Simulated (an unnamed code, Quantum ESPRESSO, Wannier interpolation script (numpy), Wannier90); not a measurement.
# Berry curvature and Hall response of free-standing triangular Co monolayer, spacing 3.0 A, part 3 of 3

How large a transverse current does the Berry curvature of free-standing triangular Co monolayer, spacing 3.0 A drive, and how does it follow the filling?

Quantum ESPRESSO and Wannier90; PBE, plane waves, spinors with spin–orbit coupling; Wannier interpolation.

So far. Step 2 (The state with spin–orbit coupling): The run ends ferromagnetic, in the typed pattern.

## 9. Interpolation on dense meshes

Level of this step: Wannier interpolation of PBE plane-wave DFT on spinors with spin-orbit coupling, PseudoDojo norm-conserving fully relativistic potentials; rigid bands, intrinsic parts; majority spin along the axis (Wannier interpolation script (numpy)).

Now the model is summed over the zone. Several meshes show the convergence; the finer ones use the symmetry of the state to skip equivalent points.

A script takes Wannier90's subspace and gauge as they are, with no iterations of its own, and reads the exact spin matrices. Pairs of states closer than 0.02 eV are damped in the spin and orbital sums (the key broadening serves the optics alone). Meshes are rounded to multiples of the Wannier mesh, and the results are averaged over the point group, which imposes its zeros and equalities. The key l_leaves_out drops the listed p shells from the orbital operator. The cell holds 14.0 Å along the normal, vacuum included. Logs give S/cm of that cell; tables and results give the sheet's conductance, and components with a current or field along the normal have no meaning. The axis is that of the majority spin, which the programs print as a positive magnetization.

Input file berry.in:

```
seed = w
model = wannier90
reduce_mesh = true
fermi_energy = -2.02954
temperature = 300
threads = 2
electrons = 9
moments = -0.000 -0.000 2.205
meshes = 65 65 1  135 135 1  200 200 1
outer_window = -6.46 25.59
frozen_window = -6.46 0.97
l_leaves_out = 2  # p shells of the metals
broadening = 0.2
plane = -0.5 -0.5 -0.0  1 0 0  0 1 0
plane_points = 61
node_window = 0.2
node_mesh = 14
```

Command:

```
python berry.py berry.in
```

Log:

```text
Wannier interpolation of Berry-phase quantities

 bands 81, functions 18, k-points 25 (5 5 1), neighbours 8
 states in the outer window: 75 to 78; frozen: 11 to 14
 subspace: Omega_I = 14.3674 A^2 [...]; least singular value of the projections 3.64e-01; [...]; share on the trial orbitals 0.9608
 total spread 18.5331 A^2
   n      centre (A)                     spread (A^2)
   1    0.0034   -0.0039    7.8073     1.5071
   2    0.0006    0.0032    6.1515     1.5558
   3   -0.0075    0.0038    6.1927     1.5071
   4   -0.0007   -0.0034    7.8485     1.5559
   5    0.5649    0.0489    6.9944     1.1747
   6    0.5952    0.0501    7.0010     1.1730
[...]
sums are averaged over 24 operations of the point group (12 with time reversal)
 Fermi level of the model for 9 electrons at 300 K: -2.0167 eV (+13 meV from the typed one)
 model ready after 1 s

 anomalous Hall conductivity at the Fermi level (S/cm)
   mesh            T = 0: yz          zx          xy    |  T: yz          zx          xy       seconds   points summed
   65   65    1          0.0         0.0       -64.0  |         0.0         0.0      -101.9       1.4      4225
  135  135    1          0.0         0.0       -69.3  |         0.0         0.0      -143.8       0.6      1875
  200  200    1          0.0         0.0       -64.5  |         0.0         0.0      -155.1       1.2      3850
 mesh 65 65 1: spin Hall z:xy x:yz y:zx     -31.3       0.0       3.6; orbital     492.1    -134.0    -190.5; Nernst   0.000   0.000  -0.570
 mesh 135 135 1: spin Hall z:xy x:yz y:zx     -40.0       0.0       4.3; orbital     497.7    -133.9    -185.9; Nernst   0.000   0.000   0.025
 mesh 200 200 1: spin Hall z:xy x:yz y:zx     -39.2       0.0       4.2; orbital     498.8    -133.9    -183.9; Nernst   0.000   0.000   0.091
 largest part removed by the averaging on the shifted mesh 65 65 1 (noise of model and mesh): ahc 0, shc 1, ohc 13

 at the Fermi level, T = 300 K: states below 9.000, density of states 4.702 /eV a cell
 anomalous Nernst conductivity yz zx xy (A/(m K)):     0.000     0.000     0.091
 plasma energies xx yy zz (eV):    3.386    3.386    0.000
 spin moment of the model (muB):    0.000    0.000    2.122
 orbital moment about the atoms (muB):   0.0000   0.0000   0.2741
 spin Hall conductivity ((hbar/e) S/cm); rows current, columns field
   x         0.0        0.0        0.0
             0.0        0.0        0.0
             0.0       -4.2        0.0
   y         0.0        0.0        0.0
             0.0        0.0        0.0
             4.2        0.0        0.0
   z         0.0      -39.2        0.0
            39.2        0.0        0.0
             0.0        0.0        0.0
 orbital (atom-centred) Hall conductivity ((hbar/e) S/cm); rows current, columns field
   x         0.0        0.0        0.0
             0.0        0.0     -133.9
             0.0      183.9        0.0
   y         0.0        0.0      133.9
             0.0        0.0        0.0
          -183.9        0.0        0.0
   z         0.0      498.8        0.0
          -498.8        0.0        0.0
             0.0        0.0        0.0
[...]
curvature map on 61 x 61 points: largest |Omega| x y z (A^2)        0.0        0.0       23.5

 touching points of neighbouring bands within 0.2 eV: 39 found (1 s; the search isn't exhaustive)
    k (fractional)              lower band  E-EF (eV)  Chern number
  -0.3398   0.4408   0.0000        9       0.069 line or unresolved
  -0.1086  -0.4993   0.0000        8       0.094 line or unresolved
  -0.3924   0.3777   0.0000       10       0.183 line or unresolved
   0.0715   0.3664   0.0000        9       0.144 line or unresolved
   0.4490  -0.1816   0.0000       10       0.060 line or unresolved
  -0.2074   0.4423   0.0000       10       0.050 line or unresolved
  -0.4928  -0.4042   0.0000        8       0.098 line or unresolved
  -0.4582  -0.4509   0.0000        8       0.106 line or unresolved
   0.0902   0.4720   0.0000        8       0.107 line or unresolved
   0.4977  -0.1148   0.0000        8       0.088 line or unresolved
   0.2064   0.2359   0.0000       10       0.050 line or unresolved
   0.3734  -0.4016   0.0000       10       0.178 line or unresolved
   0.0839   0.0813   0.0000       10      -0.019 line or unresolved
   0.4904   0.1010   0.0000        8       0.099 line or unresolved
   0.1549   0.2980   0.0000        9       0.066 line or unresolved
  -0.1543  -0.2993   0.0000        9       0.066 line or unresolved
   0.2382   0.2042   0.0000       10       0.051 line or unresolved
  -0.3313  -0.1334   0.0000        9       0.083 line or unresolved
   0.1849   0.2632   0.0000       10       0.057 line or unresolved
   0.3177   0.1424   0.0000        9       0.076 line or unresolved
   0.4701  -0.3462   0.0000        9       0.090 line or unresolved
   0.4892   0.4105   0.0000        8       0.100 line or unresolved
   0.4496   0.4594   0.0000        8       0.106 line or unresolved
  -0.4697   0.3445   0.0000        9       0.089 line or unresolved
   0.3104  -0.4574   0.0000        9       0.073 line or unresolved
   0.4799   0.4246   0.0000        8       0.103 line or unresolved
   0.4099   0.1017   0.0000        8       0.098 line or unresolved
  -0.4411   0.2193   0.0000       10       0.050 line or unresolved
   0.2170  -0.4416   0.0000       10       0.049 line or unresolved
   0.1327   0.3792   0.0000        8       0.063 line or unresolved
   0.1523   0.2980   0.0000        9       0.063 line or unresolved
  -0.1205   0.4716   0.0000        9       0.093 line or unresolved
  -0.2208  -0.2312   0.0000       10       0.060 line or unresolved
  -0.1401  -0.0053   0.0000       10      -0.023 line or unresolved
   0.0051  -0.1453   0.0000       10      -0.023 line or unresolved
  -0.1460  -0.3029   0.0000        9       0.063 line or unresolved
  -0.2255  -0.2265   0.0000       10       0.060 line or unresolved
  -0.3728  -0.0302   0.0000       10       0.178 line or unresolved
  -0.0519  -0.3688   0.0000       10       0.165 line or unresolved

 done after 6 s
```

The job ended after 6.8 s (2 threads of Arm Neoverse V1, shared host; peak memory 0.16 GiB; 10 s of CPU time).

The model follows the run's bands within 1.5 eV of the Fermi energy to 26 meV r.m.s. and 247 meV at worst, inside the 50 and 400 meV that were set as limits.

On the meshes from coarse to fine the Hall conductance at 300 K reads -0.368, -0.520 and -0.561 e²/h. The last step changes it by about 7 %.

On the meshes from coarse to fine the spin Hall component z:xy at 300 K reads -0.113, -0.145 and -0.142 (hbar/e) e²/h. The last step changes it by about 2 %.

T = 300 K, mesh [200, 200, 1]. Anomalous Hall conductivity, xy against shift of the Fermi energy, zero at the neutral filling:

| shift of the Fermi energy (eV) | anomalous Hall conductivity, xy (e²/h) |
| --- | --- |
| -1.50 | -0.366 |
| -1.35 | -0.278 |
| -1.20 | -0.268 |
| -1.05 | -0.33 |
| -0.95 | -0.457 |
| -0.80 | -1.30 |
| -0.65 | -1.48 |
| -0.50 | 0.179 |
| -0.35 | -1.25 |
| -0.20 | -1.10 |
| -0.05 | -0.498 |
| 0.00 | -0.56 |
| 0.05 | -0.392 |
| 0.20 | 0.877 |
| 0.35 | 0.422 |
| 0.50 | 0.635 |
| 0.65 | 1.86 |
| 0.80 | 0.658 |
| 0.95 | 0.28 |
| 1.05 | 0.192 |
| 1.20 | 0.127 |
| 1.35 | 0.093 |
| 1.50 | 0.069 |

T = 300 K, mesh [200, 200, 1]. The spin Hall conductivity, z:xy by shift of the Fermi energy, zero at the neutral filling:

| shift of the Fermi energy (eV) | spin Hall conductivity, z:xy ((hbar/e) e²/h) |
| --- | --- |
| -1.50 | 0.133 |
| -1.40 | 0.08 |
| -1.30 | 0.039 |
| -1.20 | 0.003 |
| -1.10 | -0.037 |
| -1.00 | -0.096 |
| -0.90 | -0.215 |
| -0.80 | -0.575 |
| -0.65 | -0.758 |
| -0.55 | -0.024 |
| -0.45 | -0.09 |
| -0.35 | -0.528 |
| -0.25 | -0.602 |
| -0.15 | -0.415 |
| -0.05 | -0.19 |
| 0.00 | -0.142 |
| 0.05 | -0.078 |
| 0.15 | 0.107 |
| 0.25 | 0.34 |
| 0.35 | 0.218 |
| 0.45 | 0.231 |
| 0.55 | 0.505 |
| 0.65 | 0.923 |
| 0.80 | 0.34 |
| 0.90 | 0.188 |
| 1.00 | 0.126 |
| 1.10 | 0.093 |
| 1.20 | 0.074 |
| 1.30 | 0.061 |
| 1.40 | 0.051 |
| 1.50 | 0.043 |

The orbital current is built from atom-centred L of d and f shells and p of p-block atoms; its size, and at times its sign, hang on that choice and on the model.

T = 300 K, mesh [200, 200, 1]. The orbital Hall conductivity, z:xy by shift of the Fermi energy, zero at the neutral filling:

| shift of the Fermi energy (eV) | orbital Hall conductivity, z:xy ((hbar/e) e²/h) |
| --- | --- |
| -1.50 | 0.643 |
| -1.40 | 0.76 |
| -1.30 | 0.918 |
| -1.20 | 1.05 |
| -1.10 | 1.16 |
| -1.00 | 1.28 |
| -0.90 | 1.41 |
| -0.80 | 1.55 |
| -0.65 | 1.33 |
| -0.55 | 1.33 |
| -0.45 | 1.55 |
| -0.35 | 1.84 |
| -0.25 | 1.98 |
| -0.15 | 2.00 |
| -0.05 | 1.94 |
| 0.00 | 1.80 |
| 0.05 | 1.60 |
| 0.15 | 1.73 |
| 0.25 | 1.66 |
| 0.35 | 1.01 |
| 0.45 | 0.862 |
| 0.55 | 0.823 |
| 0.65 | 0.704 |
| 0.80 | 0.537 |
| 0.90 | 0.5 |
| 1.00 | 0.471 |
| 1.10 | 0.448 |
| 1.20 | 0.454 |
| 1.30 | 0.465 |
| 1.40 | 0.466 |
| 1.50 | 0.464 |

Sign(Ω) log10(1 + |Ω|/Å²), Ω along z of the filled states over k along [1.0, 0.0, 0.0] and k along [0.0, 1.0, 0.0].

Ten even steps from '_' (-0.39) to '@' (0.53), each cell a mean:
```
====++++==========++==++++++======++++------==--==::++++====
==++++++%%==++++**++++==##++++++==++++++..--------::--++++++
++++++++%%::====++++======**++++++++++--__::--------....++++
==**++##::--==++++++++++====----****==--::--------------::==
==++==----==++++++++++++++++++====--========--------------==
==++++====++++**####************++++==++++++==------------==
==++++++++++****##%%%%%%%%%%%%##****++++++++++==--::....--==
==++++++++++****%%@@**::----==##%%##**++++++++++==::------==
++++====++++****##%%::========::--####**++++====--**++++++++
++++++====++**##%%##::============--**%%****++==--@@++++====
==++++++--==++**%%@@================::##%%##**++--++++++====
====++++++--++**##%%##::================@@%%**++==--++++++==
====++++@@--==++****%%**--============::##%%##**++====++++++
++++++++**--====++++**####--::========::%%%%****++++====++++
==------::==++++++++++**##%%##==----::**@@%%****++++++++++==
==--....::--==++++++++++****##%%%%%%%%%%%%##****++++++++++==
==------------==++++++==++++************####**++++====++++==
==----------------======--====++++++++++++++++++==----==++==
==::------------------==****----====++++++++++==--::##++**==
++++....--------::__--++++++++++**======++++====::%%++++++++
++++++--::--------..++++++==++++++##==++++**++++==%%++++++==
====++++::==--==------++++======++++++==++==========++++====
```
Columns: k along [1.0, 0.0, 0.0] from -0.5 to 0.5; rows upwards: k along [0.0, 1.0, 0.0] from -0.5 to 0.5.

## 10. Spin Hall conductivity by postw90

postw90 gives one component by its own formula, as a check of size and sign.

Input file w.win:

```
(the same file with)
berry = true
berry_task = shc
shc_method = qiao
berry_kmesh = 60 60 1
shc_alpha = 1
shc_beta = 2
shc_gamma = 3
kubo_adpt_smr = false
kubo_smr_fixed_en_width = 0.05
fermi_energy_min = -3.0295
fermi_energy_max = -1.0295
fermi_energy_step = 0.1
```

Command:

```
OMP_NUM_THREADS=1 mpirun -n 2 postw90.x w > shc.out
```

Log:

```text
[excerpt: banners, tables of k-points and intermediate centres left out]
                                    SYSTEM
                                    ------
                              Lattice Vectors (Ang)
                    a_1     3.000000   0.000000   0.000000
                    a_2    -1.500000   2.598076   0.000000
                    a_3     0.000000   0.000000  14.000000
                   Unit Cell Volume:     109.11919  (Ang^3)
                        Reciprocal-Space Vectors (Ang^-1)
                    b_1     2.094395   1.209200  -0.000000
                    b_2     0.000000   2.418399   0.000000
                    b_3     0.000000  -0.000000   0.448799
 *----------------------------------------------------------------------------*
 |   Site       Fractional Coordinate          Cartesian Coordinate (Ang)     |
 +----------------------------------------------------------------------------+
 | co   1   0.00000   0.00000   0.50000   |    0.00000   0.00000   7.00000    |
 *----------------------------------------------------------------------------*
 *-------------------------------- POSTW90 -----------------------------------*
 |  Number of Wannier Functions               :                18             |
 |  Number of electrons per state             :                 1             |
 |  Scissor shift applied to conduction bands :             0.000             |
 |  Number of valence bands                   :       not defined             |
 |  Fermi energy     :      21 steps from   -3.030 to   -1.030 eV             |
 |  Output verbosity (1=low, 5=high)          :                 1             |
 |  Timing Level (1=low, 5=high)              :                 1             |
 |  Optimisation (0=memory, 3=speed)          :                 3             |
[... cut ...]
 | Completeness relation is fully satisfied [Eq. (B1), PRB 56, 12847 (1997)]  |
 +----------------------------------------------------------------------------+
 |                  b_k Vectors (Ang^-1) and Weights (Ang^2)                  |
 |                  ----------------------------------------                  |
 |            No.         b_k(x)      b_k(y)      b_k(z)        w_b           |
 |            ---        --------------------------------     --------        |
 +----------------------------------------------------------------------------+
 |                           b_k Directions (Ang^-1)                          |
 |                           -----------------------                          |
 |            No.           x           y           z                         |
 |            ---        --------------------------------                     |
 +----------------------------------------------------------------------------+
 Reading restart information from file w.chk :
 written on   at 20:47:14 ... done
 Reading overlaps from w.mmn in get_AA_R
 Computed and read Wannier centres different. This can happen for guiding_centres=T
 Reading spin matrices from w.spn in get_SS_R : Created
 Reading spin matrices from w.spn in get_SHC_R : Created
 Reading overlaps from w.mmn in get_SHC_R
 Properties calculated in module  b e r r y
   * Spin Hall Conductivity
     Qiao's SHC (Phys.Rev.B 98.214402)
     Fermi energy scan
 Calculation started
 Interpolation grid: 60 60 1
 Using fixed smearing
       fixed smearing width    0.050 eV
 Output data files related to Spin Hall conductivity:
   * w-shc-fermiscan.dat
 All done: postw90 exiting
```

T = 0 K, mesh [60, 60, 1]. Spin Hall conductivity, z:xy against shift of the Fermi energy, zero at the Fermi energy typed for the model:

| shift of the Fermi energy (eV) | spin Hall conductivity, z:xy ((hbar/e) e²/h) |
| --- | --- |
| -1.000 | -0.092 |
| -0.900 | -0.166 |
| -0.800 | -0.357 |
| -0.700 | -1.17 |
| -0.600 | -0.355 |
| -0.500 | 0.079 |
| -0.400 | -0.192 |
| -0.300 | -0.697 |
| -0.200 | -0.516 |
| -0.100 | -0.368 |
| 0.000 | -0.085 |
| 0.100 | 0.084 |
| 0.200 | 0.224 |
| 0.300 | 0.394 |
| 0.400 | 0.117 |
| 0.500 | 0.328 |
| 0.600 | 0.348 |
| 0.700 | 1.91 |
| 0.800 | 0.322 |
| 0.900 | 0.176 |
| 1.000 | 0.123 |

The scan is centred on the Fermi energy typed for the model. At zero temperature and on this coarse mesh it is a rough check: at zero shift it gives -0.085 against -0.142 from the script's dense sum.

## 11. Summary of results

- state: ferromagnetic
- anomalous Hall conductivity at 300 K, σ_xy: -0.561 e²/h
- anomalous Nernst conductivity at 300 K: 0.13 nA/K, in doubt
- spin Hall conductivity z:xy (spin:current,field) at 300 K: -0.142 (hbar/e) e²/h
- Wannier functions: 18, miss along the path 26 meV r.m.s. near the Fermi energy

In words: At 300 K the intrinsic Hall conductivity of the sheet is -0.561 e²/h (in doubt, see below). The spin Hall conductivity z:xy is -0.142 (hbar/e) e²/h. In doubt: the Hall value (on a common mesh the model from a second program gives -0.169 against -0.561 for one component) and the Nernst value (not converged in the mesh). A shift of the Fermi energy by ±0.1 eV moves the largest component between -0.692 and 0.567 e²/h, so doping, disorder or another functional can change it much. The curvature on the map reaches about 23 Å². In the results only the spin Hall component with the spin along the moments is given; where spin–orbit splittings are small, it also hangs on the damping of close pairs (0.02 eV here). Only the intrinsic part is computed; wherever there are carriers, scattering adds side-jump and skew parts of either sign. The typed magnetic state was kept; it was not shown to be the lowest, and a real sample may order otherwise. The atoms were not relaxed.

[Logs and program files are shortened in this print: banners, set-up blocks, solver, clock and traceback lines can be left out without a mark of their own.]

[Logs are printed without paths, hosts, clocks, repeated set-up lines and the standing remarks that a program may print on its own settings, such as how far it seeks lower states.]

[Hosts, paths, dates, database ids (printed as entryN), source tags and the programs' standing remarks are cut or masked in the printed files.]

[Where a cell is said to come from a database of computed structures, the database is the Materials Project.]

[Lattice constants of own cells that a recipe calls measured were typed without a cited source.]

[This study's Quantum ESPRESSO runs used version 7.5.]
